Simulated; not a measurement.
# LiI (001) on TiC(001): work function and capacitance, part 2 of 5

Wanted: Δφ, ε and EOT of LiI (001) on TiC(001).

Plane-wave DFT, PBEsol-D3(BJ), built-in PAW (the session's first sound run).

So far, work function, upper face (eV): step 2 (the bare metal) 4.47.

### Step 3. Film on the metal, relaxed, 18 atoms, units 1

System of this step: 1 unit of LiI (001) on TiC(001). The cell holds 18 atoms: 8 Ti, 8 C, 1 Li and 1 I. Its edges and angles: a = 4.250 Å, b = 4.250 Å, c = 27.732 Å, α = 90.0°, β = 90.0°, γ = 90.0°. Regions: metal, 16 atoms (8 Ti and 8 C); film, 2 atoms (1 Li and 1 I). Vacuum lies along c.

The structure is relaxed first, because levels and dipoles at a surface follow the positions of the outer atoms.

File input.yaml:

```yaml
crystal:
  lattice:
    - [4.24971175, 0.0, 0.0]
    - [0.0, 4.24971175, 0.0]
    - [0.0, 0.0, 27.732482049]
  atoms:
    - { symbol: Ti, position: [0.0, 0.5, 0.3245291923] }
    - { symbol: Ti, position: [0.5, 0.0, 0.3245291923] }
    - { symbol: C, position: [0.0, 0.0, 0.3245291923] }
    - { symbol: C, position: [0.5, 0.5, 0.3245291923] }
    - { symbol: Ti, position: [0.0, 0.0, 0.4037741975] }
    - { symbol: Ti, position: [0.5, 0.5, 0.4037741975] }
    - { symbol: C, position: [0.0, 0.5, 0.4037741975] }
    - { symbol: C, position: [0.5, 0.0, 0.4037741975] }
    - { symbol: Ti, position: [0.0, 0.5, 0.4830192026] }
    - { symbol: Ti, position: [0.5, 0.0, 0.4830192026] }
    - { symbol: C, position: [0.0, 0.0, 0.4830192026] }
    - { symbol: C, position: [0.5, 0.5, 0.4830192026] }
    - { symbol: Ti, position: [0.0, 0.0, 0.5622642078] }
    - { symbol: Ti, position: [0.5, 0.5, 0.5622642078] }
    - { symbol: C, position: [0.0, 0.5, 0.5622642078] }
    - { symbol: C, position: [0.5, 0.0, 0.5622642078] }
    - { symbol: Li, position: [0.5, 0.5, 0.6754708077] }
    - { symbol: I, position: [0.0, 0.0, 0.6754708077] }
kpoints:
  mp_grid: { grid: [8, 8, 1] }
hamiltonian:
  xc: pbesol
  dispersion: d3bj
scf:
  occupations: { method: fermi_dirac, width: 0.1 }
  convergence: { dr2_threshold: 1.0e-09 }
efield:
  axis: 3
  dipole_correction: true
  ramp_position: 0.97
  ramp_width: 0.06
relax:
  f_tol: 0.01
  max_steps: 90
  constraints: [{ sites: [0, 1, 2, 3, 4, 5, 6, 7] }]
output:
  write_potential: true
  write_density: true
  volumetric_format: npy
```

Run with:

```bash
$ dft run input.yaml --threads 4 --pin off --max-ram 12288MiB --backend cpu --events-out ev --progress --plain --runs-dir out
```

Numbers of over 12 decimals in the logs are rounded to 6 here.

Output:

```text
[...]
Crystal: 18 atoms, lattice volume = 500.850 Å³
Basis set: ecut = 420 eV, 9725 PW (Γ), exchange–correlation on 60×60×384 points (8 copies of the dense FFT grid, shifted against one another)
Bands: 92, of which v1, the nominal top of the filled ones, is band 74 counted from 1 (73 counted from 0)
Symmetry: 8 space group operations
[...]
k-points: 15 of 64
[...]
SCF iter   1: F=—  HF=-29417.482800 eV  |F-HF|=—  |Δ(HF+E_count)|=         —  Δρ=5.79e-3  dr2=2.10e-1  ethr=1.77e-3  p=0.063 e·Å  D=2.29e-2 V/Å  ΔV_dip=-0.64 eV  dr2_dipole=3.12e-5  V_vac-E_F(+/−)=3.49/4.13 eV  ⟨swp⟩=11.8  Hψ=6935  notcnv=0
[...]
SCF iter  10: F=-29417.446423 eV  HF=-29417.446423 eV  |F-HF|=1.13e-9  |Δ(HF+E_count)|=   7.60e-9  Δρ=3.04e-7  dr2=3.58e-10  ethr=1.00e-12  p=0.063 e·Å  D=2.28e-2 V/Å  ΔV_dip=-0.63 eV  dr2_dipole=1.72e-12  V_vac-E_F(+/−)=3.41/4.04 eV  ⟨swp⟩=9.9  Hψ=8543  notcnv=0
SCF 1 converged in 10 iterations: F = -29417.446423 eV  dr2 = 3.58e-10
[...]
relax step   1: F+E_penalty+E_count = -29417.44642250 eV  Δ(F+E_penalty+E_count) = +0.000e0 eV  max|allowed force component| = 2.582e0 eV/Å  Δτ_max = 0.0000 Å  (10 SCF iters, accepted)
[...]
SCF iter  11: F=-29417.737980 eV  HF=-29417.737980 eV  |F-HF|=2.80e-10  |Δ(HF+E_count)|=  9.53e-10  Δρ=1.46e-7  dr2=9.38e-11  ethr=1.00e-12  p=0.026 e·Å  D=9.34e-3 V/Å  ΔV_dip=-0.26 eV  dr2_dipole=2.01e-12  V_vac-E_F(+/−)=3.81/4.07 eV  ⟨swp⟩=8.4  Hψ=7201  notcnv=0
SCF 2 converged in 11 iterations: F = -29417.737980 eV  dr2 = 9.38e-11
relax step   2: F+E_penalty+E_count = -29417.73797988 eV  Δ(F+E_penalty+E_count) = -2.916e-1 eV  max|allowed force component| = 5.651e-1 eV/Å  Δτ_max = 0.1971 Å  (11 SCF iters, accepted)
SCF iter   1: F=—  HF=-29417.820019 eV  |F-HF|=—  |Δ(HF+E_count)|=         —  Δρ=4.22e-3  dr2=2.16e-1  ethr=2.69e-3  p=0.026 e·Å  D=9.34e-3 V/Å  ΔV_dip=-0.26 eV  dr2_dipole=8.48e-4  V_vac-E_F(+/−)=3.84/4.10 eV  ⟨swp⟩=4.2  Hψ=2810  notcnv=0  defer=15
[...]
SCF iter  10: F=-29417.789392 eV  HF=-29417.789392 eV  |F-HF|=6.33e-10  |Δ(HF+E_count)|=   1.12e-8  Δρ=2.80e-7  dr2=3.33e-10  ethr=1.00e-12  p=0.006 e·Å  D=2.05e-3 V/Å  ΔV_dip=-0.06 eV  dr2_dipole=1.07e-11  V_vac-E_F(+/−)=4.02/4.07 eV  ⟨swp⟩=9.5  Hψ=8234  notcnv=0
SCF 3 converged in 10 iterations: F = -29417.789392 eV  dr2 = 3.33e-10
relax step   3: F+E_penalty+E_count = -29417.78939176 eV  Δ(F+E_penalty+E_count) = -5.141e-2 eV  max|allowed force component| = 8.586e-2 eV/Å  Δτ_max = 0.1581 Å  (10 SCF iters, accepted)
[...]
relax step   4: F+E_penalty+E_count = -29417.79060742 eV  Δ(F+E_penalty+E_count) = -1.216e-3 eV  max|allowed force component| = 2.460e-2 eV/Å  Δτ_max = 0.0265 Å  (8 SCF iters, accepted)
[...]
relax step   5: F+E_penalty+E_count = -29417.79071293 eV  Δ(F+E_penalty+E_count) = -1.055e-4 eV  max|allowed force component| = 1.051e-2 eV/Å  Δτ_max = 0.0123 Å  (7 SCF iters, accepted)
SCF iter   1: F=—  HF=-29417.790914 eV  |F-HF|=—  |Δ(HF+E_count)|=         —  Δρ=6.65e-5  dr2=5.09e-5  ethr=1.30e-7  p=0.006 e·Å  D=2.02e-3 V/Å  ΔV_dip=-0.06 eV  dr2_dipole=3.96e-8  V_vac-E_F(+/−)=4.02/4.07 eV  ⟨swp⟩=2.1  Hψ=2272  notcnv=0  defer=12
[...]
SCF iter   6: F=-29417.790728 eV  HF=-29417.790728 eV  |F-HF|=4.62e-10  |Δ(HF+E_count)|=   1.13e-8  Δρ=3.30e-7  dr2=5.50e-10  ethr=1.00e-12  p=0.006 e·Å  D=2.10e-3 V/Å  ΔV_dip=-0.06 eV  dr2_dipole=3.68e-12  V_vac-E_F(+/−)=4.02/4.07 eV  ⟨swp⟩=7.5  Hψ=9062  notcnv=0
SCF 6 converged in 6 iterations: F = -29417.790728 eV  dr2 = 5.50e-10
relax step   6: F+E_penalty+E_count = -29417.79072845 eV  Δ(F+E_penalty+E_count) = -1.552e-5 eV  max|allowed force component| = 1.474e-3 eV/Å  Δτ_max = 0.0022 Å  (6 SCF iters, accepted)
NSCF: frozen V_eff on 15 k-points
[...]
SCF converged after 6 iterations
Free energy (F): -29417.790728 eV
[...]
Internal energy: -29417.696171 eV  (E = F + TS)
E sigma→0 (E₀):  -29417.743450 eV
Entropy (-TS):   -0.094557 eV (-5.253 meV/atom)
Fermi energy:    3.065536 eV
Dipole field:    D = 0.002099 V/Å  (p = 0.005810 e·Å, saw-weighted, corrected)
Work function:   Φ+ = 4.0155 eV   Φ− = 4.0737 eV
[...]
--- Forces (eV/Å), atoms counted from 1 ---
  atom   1  Ti     0.00000000    -0.00000000     1.86653515
  atom   2  Ti     0.00000000     0.00000000     1.86653515
  atom   3  C     -0.00000000     0.00000000    -0.89839318
  atom   4  C     -0.00000000     0.00000000    -0.86682959
  atom   5  Ti    -0.00000000    -0.00000000    -0.05283580
  atom   6  Ti    -0.00000000    -0.00000000    -0.37822567
  atom   7  C     -0.00000000    -0.00000000    -0.76825874
  atom   8  C     -0.00000000    -0.00000000    -0.76825874
  atom   9  Ti     0.00000000     0.00000000     0.00032260
  atom  10  Ti    -0.00000000    -0.00000000     0.00032260
  atom  11  C     -0.00000000     0.00000000    -0.00079077
  atom  12  C      0.00000000    -0.00000000     0.00041103
  atom  13  Ti     0.00000000     0.00000000     0.00083351
  atom  14  Ti     0.00000000    -0.00000000     0.00147374
  atom  15  C     -0.00000000    -0.00000000    -0.00138923
  atom  16  C      0.00000000    -0.00000000    -0.00138923
  atom  17  Li    -0.00000000    -0.00000000    -0.00046900
  atom  18  I      0.00000000    -0.00000000     0.00041588
  max |Σ_I F_I| component: 9.70e-6 eV/Å
--- Band table (eV; the first three rows and the last of 15) ---
  k-point 0: bands = [... 70 lower, 2.9403, 3.0293, 3.0293, 3.0628, 3.0804, 3.5452, 3.5492, 3.5492, ... 14 higher]
  k-point 1: bands = [... 70 lower, 2.6694, 2.8814, 3.0651, 3.0935, 3.3912, 3.4718, 3.6019, 3.6796, ... 14 higher]
  k-point 2: bands = [... 70 lower, 2.0817, 2.2361, 2.4755, 2.6359, 2.7918, 3.8192, 4.2877, 4.3154, ... 14 higher]
  k-point 14: bands = [... 70 lower, 0.7481, 0.8052, 0.8052, 0.8089, 4.2454, 5.3697, 5.3697, 5.4801, ... 14 higher]
--- Relaxed structure (6 steps of the walk, 6 accepted, 0 SCFs on fresh bases) ---
  F+E_penalty+E_count = -29417.79072845 eV   max|allowed force component| = 1.474e-3 eV/Å
  atoms:
    - { symbol: Ti, position: [0.0, 0.5, 0.324529] }
    - { symbol: Ti, position: [0.5, 0.0, 0.324529] }
    - { symbol: C, position: [0.0, 0.0, 0.324529] }
    - { symbol: C, position: [0.5, 0.5, 0.324529] }
    - { symbol: Ti, position: [0.0, 0.0, 0.403774] }
    - { symbol: Ti, position: [0.5, 0.5, 0.403774] }
    - { symbol: C, position: [0.0, 0.5, 0.403774] }
    - { symbol: C, position: [0.5, 0.0, 0.403774] }
    - { symbol: Ti, position: [-3.9163746328333715e-18, 0.5, 0.479930] }
    - { symbol: Ti, position: [0.5, 0.0, 0.479930] }
    - { symbol: C, position: [-2.9854654716621256e-18, 0.0, 0.480665] }
    - { symbol: C, position: [0.5, 0.5, 0.480385] }
    - { symbol: Ti, position: [-6.449375629900913e-18, 0.0, 0.557177] }
    - { symbol: Ti, position: [0.5, 0.5, 0.553471] }
    - { symbol: C, position: [-3.804657674255632e-18, 0.5, 0.559263] }
    - { symbol: C, position: [0.5, 0.0, 0.559263] }
    - { symbol: Li, position: [0.5, 0.5, 0.667336] }
    - { symbol: I, position: [-4.990347438040635e-18, 0.0, 0.671535] }
```

The job ended after 2.1 min (4 threads of Arm Neoverse V1, shared host; peak memory 1.5 GiB; 8.4 min of CPU time).

The steps of the relaxation:

| step | energy less that of the first step (eV) | largest force component (eV/Å) |
| --- | --- | --- |
| 1 | 0.0000 | 2.5817 |
| 2 | -0.2916 | 0.5651 |
| 3 | -0.3430 | 0.0859 |
| 4 | -0.3442 | 0.0246 |
| 5 | -0.3443 | 0.0105 |
| 6 | -0.3443 | 0.0015 |

Forces are held to the 8 operations that the run works with; a distortion that breaks them can't arise in this run.

The atoms that moved most (Å):

```csv
atom,dx,dy,dz,length
Ti14,0.000,0.000,-0.244,0.244
Li17,0.000,0.000,-0.226,0.226
Ti13,0.000,0.000,-0.141,0.141
I18,0.000,0.000,-0.109,0.109
Ti10,0.000,0.000,-0.086,0.086
Ti9,0.000,0.000,-0.086,0.086
C16,0.000,0.000,-0.083,0.083
C15,0.000,0.000,-0.083,0.083
```

This step gave:

```yaml
energy_at_zero_smearing: -29417.7434 eV
work_function_upper_face: 4.015 eV
work_function_lower_face: 4.074 eV
dipole_along_the_normal: 0.005810 e·Å
step_between_the_vacuum_levels: -0.05822 eV
```

Running mean over 2.198 and then 3.005 Å of the planar mean; the ramp of the sawtooth is left out. Table of electron's electrostatic potential energy less the Fermi level by z:

```
z (Å)  electron's electrostatic potential energy less the Fermi level (eV)
  3.5                                                                 4.07
  4.0                                                                 4.07
  4.5                                                                 4.07
  5.0                                                                 4.04
  5.5                                                                 3.97
  6.0                                                                 3.68
  6.5                                                                 2.82
  7.0                                                                 1.21
  7.5                                                               -0.787
  8.0                                                                -2.85
  8.5                                                                -4.87
  9.0                                                                -6.70
  9.5                                                                -7.96
 10.0                                                                -8.50
 10.5                                                                -8.70
 11.0                                                                -8.85
 11.5                                                                -8.96
 12.0                                                                -9.00
 12.5                                                                -9.06
 13.0                                                                -9.13
 13.5                                                                -9.11
 14.0                                                                -8.96
 14.5                                                                -8.70
 15.0                                                                -8.08
 15.5                                                                -6.80
 16.0                                                                -5.24
 16.5                                                                -3.86
 17.0                                                                -2.76
 17.5                                                                -1.86
 18.0                                                                -1.18
 18.5                                                               -0.826
 19.0                                                               -0.449
 19.5                                                                0.250
 20.0                                                                 1.22
 20.5                                                                 2.25
 21.0                                                                 3.10
 21.5                                                                 3.65
 22.0                                                                 3.91
 22.5                                                                 3.99
 23.0                                                                 4.01
 23.5                                                                 4.01
 24.0                                                                 4.02
 24.5                                                                 4.02
```

The relaxation took 6 steps and lowered the energy by 0.34 eV; the largest force on the free atoms ends at 0.0015 eV/Å.

The work function is now 4.02 eV, -0.45 eV from the bare metal.

### Step 4. Single point, 18 atoms, units 1, field 0.1 V/Å

A sawtooth potential applies the field, turning back in the middle of the vacuum. With the dipole correction the typed value is the field outside the slab. The induced dipole is small, so the SCF threshold is tight.

File input.yaml:

```yaml
crystal:
  lattice:
    - [4.24971175, 0.0, 0.0]
    - [0.0, 4.24971175, 0.0]
    - [0.0, 0.0, 27.732482049]
  atoms:
    - { symbol: Ti, position: [0.0, 0.5, 0.3245291923] }
    - { symbol: Ti, position: [0.5, 0.0, 0.3245291923] }
    - { symbol: C, position: [0.0, 0.0, 0.3245291923] }
    - { symbol: C, position: [0.5, 0.5, 0.3245291923] }
    - { symbol: Ti, position: [0.0, 0.0, 0.4037741975] }
    - { symbol: Ti, position: [0.5, 0.5, 0.4037741975] }
    - { symbol: C, position: [0.0, 0.5, 0.4037741975] }
    - { symbol: C, position: [0.5, 0.0, 0.4037741975] }
    - { symbol: Ti, position: [0.0, 0.5, 0.4799302824] }
    - { symbol: Ti, position: [0.5, 0.0, 0.4799302824] }
    - { symbol: C, position: [0.0, 0.0, 0.4806645084] }
    - { symbol: C, position: [0.5, 0.5, 0.4803851142] }
    - { symbol: Ti, position: [0.0, 0.0, 0.5571774609] }
    - { symbol: Ti, position: [0.5, 0.5, 0.5534714487] }
    - { symbol: C, position: [0.0, 0.5, 0.559263401] }
    - { symbol: C, position: [0.5, 0.0, 0.559263401] }
    - { symbol: Li, position: [0.5, 0.5, 0.6673357956] }
    - { symbol: I, position: [0.0, 0.0, 0.6715348245] }
kpoints:
  mp_grid: { grid: [8, 8, 1] }
hamiltonian:
  xc: pbesol
  dispersion: d3bj
scf:
  occupations: { method: fermi_dirac, width: 0.1 }
  convergence: { dr2_threshold: 1.0e-10 }
efield:
  axis: 3
  dipole_correction: true
  ramp_position: 0.9633
  ramp_width: 0.062
  amplitude: 0.1
output:
  write_potential: true
  write_density: true
  volumetric_format: npy
```

Output:

```text
[...]
Crystal: 18 atoms, lattice volume = 500.850 Å³
Basis set: ecut = 420 eV, 9725 PW (Γ)
Bands: 92, of which v1, the nominal top of the filled ones, is band 74 counted from 1 (73 counted from 0)
Symmetry: 8 space group operations
[...]
k-points: 15 of 64
[...]
SCF iter   1: F=—  HF=-29444.089422 eV  |F-HF|=—  |Δ(HF+E_count)|=         —  Δρ=1.14e-1  dr2=3.51e2  ethr=3.10e-3  p=0.127 e·Å  D=4.60e-2 V/Å  ΔV_dip=-1.28 eV  dr2_dipole=8.37e1  V_vac-E_F(+/−)=9.47/8.22 eV  ⟨swp⟩=6.9  Hψ=6324  notcnv=0  defer=1
[...]
SCF iter  19: F=-29417.797239 eV  HF=-29417.797239 eV  |F-HF|=1.82e-11  |Δ(HF+E_count)|=  4.04e-10  Δρ=4.46e-8  dr2=1.51e-11  ethr=1.00e-12  p=0.124 e·Å  D=4.48e-2 V/Å  ΔV_dip=-1.24 eV  dr2_dipole=1.80e-12  V_vac-E_F(+/−)=4.68/3.39 eV  ⟨swp⟩=33.0  Hψ=7667  notcnv=0
SCF 1 converged in 19 iterations: F = -29417.797239 eV  dr2 = 1.51e-11
[...]
SCF converged after 19 iterations
Free energy (F): -29417.797239 eV
[...]
Internal energy: -29417.702833 eV  (E = F + TS)
E sigma→0 (E₀):  -29417.750036 eV
Entropy (-TS):   -0.094406 eV (-5.245 meV/atom)
Fermi energy:    3.043353 eV
Dipole field:    D = 0.044846 V/Å  (p = 0.124127 e·Å, saw-weighted, corrected)
Work function:   not extracted (applied field tilts the vacuum); planar V_es + V_field profile in the machine report
[...]
--- Band table (eV; the first three rows and the last of 15) ---
  k-point 0: bands = [... 70 lower, 2.9178, 3.0070, 3.0070, 3.0354, 3.0641, 3.5241, 3.5268, 3.5268, ... 14 higher]
  k-point 1: bands = [... 70 lower, 2.6439, 2.8603, 3.0437, 3.0696, 3.3699, 3.4500, 3.5803, 3.6577, ... 14 higher]
  k-point 2: bands = [... 70 lower, 2.0632, 2.2176, 2.4567, 2.6127, 2.7694, 3.7972, 4.2664, 4.2928, ... 14 higher]
  k-point 14: bands = [... 70 lower, 0.7304, 0.7903, 0.7953, 0.7953, 4.2498, 5.3299, 5.3299, 5.4555, ... 14 higher]
```

Wall time 56 s (4 threads); peak memory 1.7 GiB; 3.7 min of CPU time.

This step gave:

* energy at zero smearing: -29417.7500 eV
* dipole along the normal: 0.1241 e·Å

The dipole is 0.124 e·Å.

### Step 5. Single point, 18 atoms, units 1, field -0.1 V/Å

input.yaml: that of step 4 with these lines changed.

```diff
@@ -37,3 +37,3 @@
   ramp_width: 0.062
-  amplitude: 0.1
+  amplitude: -0.1
 output:
```

Output:

```text
[...]
Crystal: 18 atoms, lattice volume = 500.850 Å³
Basis set: ecut = 420 eV, 9725 PW (Γ)
Bands: 92, of which v1, the nominal top of the filled ones, is band 74 counted from 1 (73 counted from 0)
Symmetry: 8 space group operations
[...]
k-points: 15 of 64
[...]
SCF iter   1: F=—  HF=-29444.059998 eV  |F-HF|=—  |Δ(HF+E_count)|=         —  Δρ=1.14e-1  dr2=3.48e2  ethr=3.10e-3  p=-0.127 e·Å  D=-4.60e-2 V/Å  ΔV_dip=1.27 eV  dr2_dipole=8.35e1  V_vac-E_F(+/−)=8.21/9.50 eV  ⟨swp⟩=6.8  Hψ=6319  notcnv=0  defer=1
[...]
SCF iter  19: F=-29417.796075 eV  HF=-29417.796075 eV  |F-HF|=5.82e-11  |Δ(HF+E_count)|=  1.35e-10  Δρ=3.42e-8  dr2=6.24e-12  ethr=1.00e-12  p=-0.112 e·Å  D=-4.06e-2 V/Å  ΔV_dip=1.13 eV  dr2_dipole=4.86e-13  V_vac-E_F(+/−)=3.28/4.71 eV  ⟨swp⟩=2.7  Hψ=2554  notcnv=0
SCF 1 converged in 19 iterations: F = -29417.796075 eV  dr2 = 6.24e-12
[...]
SCF converged after 19 iterations
Free energy (F): -29417.796075 eV
[...]
Internal energy: -29417.701359 eV  (E = F + TS)
E sigma→0 (E₀):  -29417.748717 eV
Entropy (-TS):   -0.094716 eV (-5.262 meV/atom)
Fermi energy:    3.085886 eV
Dipole field:    D = -0.040631 V/Å  (p = -0.112462 e·Å, saw-weighted, corrected)
Work function:   not extracted (applied field tilts the vacuum); planar V_es + V_field profile in the machine report
[...]
--- Band table (eV; the first three rows and the last of 15) ---
  k-point 0: bands = [... 70 lower, 2.9609, 3.0498, 3.0498, 3.0885, 3.0948, 3.5644, 3.5697, 3.5697, ... 14 higher]
  k-point 1: bands = [... 70 lower, 2.6931, 2.9007, 3.0846, 3.1154, 3.4107, 3.4918, 3.6217, 3.6996, ... 14 higher]
  k-point 2: bands = [... 70 lower, 2.0985, 2.2533, 2.4926, 2.6572, 2.8125, 3.8393, 4.3070, 4.3362, ... 14 higher]
  k-point 14: bands = [... 70 lower, 0.7641, 0.8135, 0.8135, 0.8256, 4.2388, 5.4075, 5.4075, 5.5027, ... 14 higher]
```

The job ended after 58 s (4 threads; peak memory 1.7 GiB).

This step gave:

| Quantity | Value |
| --- | --- |
| energy at zero smearing | -29417.7487 eV |
| dipole along the normal | -0.1125 e·Å |

The dipole is -0.112 e·Å.

(Continued in part 3 of 5.)

[Logs are printed without paths, hosts, clocks, repeated set-up lines and the standing remarks that a program may print on its own settings, such as how far it seeks lower states.]

[Hosts, paths, dates, database ids (printed as entryN), source tags and the programs' standing remarks are cut or masked in the printed files.]

[Maps of the electrostatic potential energy from the program leave out the sawtooth potential of an applied field or a dipole correction, so their vacuum need not be flat; planar profiles and work functions include it.]
